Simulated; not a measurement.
# SnS2 monolayer (1T) under uniaxial strain along the armchair direction, normal to a, with the width clamped, part 2 of 2

Wanted: the shifts of the zone-centre modes of SnS2 monolayer (1T) with strain.

DFT PBE, scalar-relativistic, plane waves, PAW; PAW set soft_1.

So far, highest optical mode at the zone centre (no LO-TO term) (cm⁻¹): step 5 (zone-centre response at rest) 343; step 7 (strain 5 %) 327.

### 8. A member of the series: uniaxial strain of -3 % along the armchair direction, normal to a, with the width clamped

The cell takes a uniaxial strain of -3 % along the armchair direction, normal to a, with the width clamped. The cell is held, and the atoms relax in it.

Input file input.yaml:

```yaml
crystal:
  lattice:
    - [3.7014757281, 0.0, 0.0]
    - [-1.8507378641, 3.1094048517, 0.0]
    - [0.0, 0.0, 29.504]
  atoms:
    - { symbol: Sn, position: [0.0, 0.0, 0.3389370933] }
    - { symbol: S, position: [0.3337066172, 0.6674132343, 0.3894778831] }
    - { symbol: S, position: [0.6662933828, 0.3325867657, 0.2883963035] }
  periodic: [true, true, false]
kpoints:
  mp_grid: { grid: [9, 9, 1] }
hamiltonian:
  xc: pbe
  pseudopotentials: { kind: paw, paw: { folder: soft_1 } }
scf:
  occupations: { method: fixed }
output:
  forces: true
  stress: true
  eigenvalues: true
relax:
  adjacent_minimum: "off"
  f_tol: 0.001
  max_steps: 60
```

Launch:

```bash
dft run input.yaml --threads 4 --pin off --max-ram 16384MiB --backend cpu --events-out ev --progress --plain --runs-dir out
```

Elapsed: 10 s, on 4 threads of Arm Neoverse V2, shared host; peak memory 0.62 GiB.

Step by step:

```csv
step,energy less that of the first step (eV),largest force component (eV/Å)
1,0.0000,0.0702
2,0.0002,0.0830
3,-0.0005,0.0049
4,-0.0005,0.0010
5,-0.0005,0.0000
```

Relaxation step 2 was tried and not accepted.

Forces are held to the 4 operations that the run works with; a distortion that breaks them can't arise in this run.

The relaxed structure:

```
Sn S
1.0
     3.70148    0.00000    0.00000
    -1.85074    3.10940    0.00000
     0.00000    0.00000   29.50400
Sn S
1 2
Direct
  0.00000 0.00000 0.33894
  0.33409 0.66818 0.38969
  0.66591 0.33182 0.28818
```

This step gave:

- gap on the k-mesh: 1.417 eV
- area per atom: 3.836 Å²

The largest force component left is 0.015 meV/Å.

### 9. Zone-centre modes of the member: uniaxial strain of -3 % along the armchair direction, normal to a, with the width clamped

The zone-centre modes follow for uniaxial strain of -3 % along the armchair direction, normal to a, with the width clamped.

input.yaml, the sections that differ from step 8:

```yaml
crystal:
  lattice:
    - [3.7014757281, 0.0, 0.0]
    - [-1.8507378641, 3.1094048517, 0.0]
    - [0.0, 0.0, 29.504]
  atoms:
    - { symbol: Sn, position: [0.0, 0.0, 0.3389370933] }
    - { symbol: S, position: [0.3340922109, 0.6681844219, 0.3896942428] }
    - { symbol: S, position: [0.6659077891, 0.3318155781, 0.2881799438] }
  periodic: [true, true, false]
output:
  eigenvalues: true
phonons:
  method: dfpt
# kpoints, hamiltonian, scf: as in step 8
# relax: removed
```

Elapsed: 35 s, on 4 threads; peak memory 0.96 GiB.

This step gave:

```
sum-rule residual before enforcement                    : 4.19e-4 eV/Å²
highest optical mode at the zone centre (no LO-TO term) : 354.0 cm⁻¹
lowest optical zone-centre mode                         : 186.0 cm⁻¹
```

Without the LO-TO term. Patterns of degenerate modes are one choice out of their space. Modes at Γ, with each element's share of the kinetic energy:

```csv
mode,frequency (cm⁻¹),symmetry,Sn %,S %
1,0.0,acoustic,65,35
2,0.0,acoustic,65,35
3,0.0,acoustic,65,35
4,186.0,Bg,0,100
5,191.4,Ag,0,100
6,192.4,Au,35,65
7,207.3,Bu,35,65
8,303.8,Ag,0,100
9,354.0,Bu,35,65
```

The lowest optical mode is real, 186 cm⁻¹, and the highest lies at 354.0 cm⁻¹.

For the highest optical mode at the zone centre (no LO-TO term), step 5 gave 343 cm⁻¹; this run, with strain -3 %, gives 354 cm⁻¹ (+3 %).

### 10. The series together

The members are set side by side, also those not shown above.

Energies are extrapolated to zero smearing, and E0 is that at rest; the cell is clamped and the atoms are relaxed. State of the crystal along the series:

```csv
strain (%),E - E0 (meV/atom),gap on mesh (eV)
-3,8.175,1.417
-2,3.56,1.494
-1,0.871,1.567
0,0,1.637
1,0.8393,1.606
2,3.278,1.575
3,7.204,1.537
4,12.5,1.502
5,19.06,1.471
```

Optical modes are counted from below at rest and tracked from member to member by their patterns, and modes that stay within 0.3 cm⁻¹ of each other stand once; labels, where given, are those at rest, then, where named, those of the strained cell; the cell is clamped and the atoms are relaxed. Optical modes along the series:

```csv
strain (%),optical mode 1 Eg to Ag single part (cm⁻¹),optical mode 2 Eg to Bg single part (cm⁻¹),optical mode 3 Eu to Bu single part (cm⁻¹),optical mode 4 Eu to Au single part (cm⁻¹),optical mode 5 A1g to Ag (cm⁻¹),optical mode 6 A2u to Bu (cm⁻¹)
-3,191.4,186,207.3,192.4,303.7,354
-2,190,186.4,203.3,192.8,300.9,350.3
-1,188.6,186.8,198.9,193.3,297.9,346.6
0,187.2,187.2,193.9,193.9,294.9,343.1
1,185.9,187.6,188.6,194.7,292,339.6
2,184.7,188,182.6,195.6,288.9,336.3
3,183.5,188.4,176.2,196.6,285.9,333.2
4,182.5,188.8,169.4,197.7,283,330.1
5,181.5,189.1,161.9,198.9,280,327.3
```

Value and slope at zero strain of a cubic (a lower polynomial where under five rows exist) through the rows within 2 % of rest. Slopes at rest:

```csv
mode,frequency (cm⁻¹),shift per percent of strain (cm⁻¹)
optical mode 1 Eg to Ag single part,187.2,-1.33
optical mode 2 Eg to Bg single part,187.2,0.42
optical mode 3 Eu to Bu single part,194,-5.14
optical mode 4 Eu to Au single part,193.9,0.71
optical mode 5 A1g to Ag,295,-2.98
optical mode 6 A2u to Bu,343.1,-3.49
```

### 11. Outcome

| Item | Value |
| --- | --- |
| members | 9 |
| highest optical mode at the zone centre (no LO-TO term), at rest | 343.1 cm⁻¹ |
| optical mode 3 Eu to Bu single part, shift per percent | -5.14 cm⁻¹ |
| optical mode 4 Eu to Au single part, shift per percent | 0.71 cm⁻¹ |
| optical mode 5 A1g to Ag, shift per percent | -2.98 cm⁻¹ |
| optical mode 6 A2u to Bu, shift per percent | -3.49 cm⁻¹ |

What this shows: The strain lowers the symmetry: the level at 193.9 cm⁻¹ splits, into 161.9 and 198.9 cm⁻¹ at +5 %. The fastest shift in the table of slopes is -5.1 cm⁻¹ for each percent (optical mode 3 Eu to Bu single part). The width is clamped, so the contraction across the strain that a free sheet shows is left out. These are harmonic frequencies at zero temperature: anharmonic shifts, linewidths and thermal expansion are left out. Spin-orbit coupling is left out, which can matter for the heavy elements here. The starting cell was built on a prototype and not taken from a measurement. Only the zone centre was solved, so an instability at another wavevector cannot show here. In a sheet the LO-TO splitting vanishes at the zone centre, so no such term is missing here.

[Logs are printed without paths, hosts, clocks, repeated set-up lines and the standing remarks that a program may print on its own settings, such as how far it seeks lower states.]

[Hosts, paths, dates, database ids (printed as entryN), source tags and the programs' standing remarks are cut or masked in the printed files.]
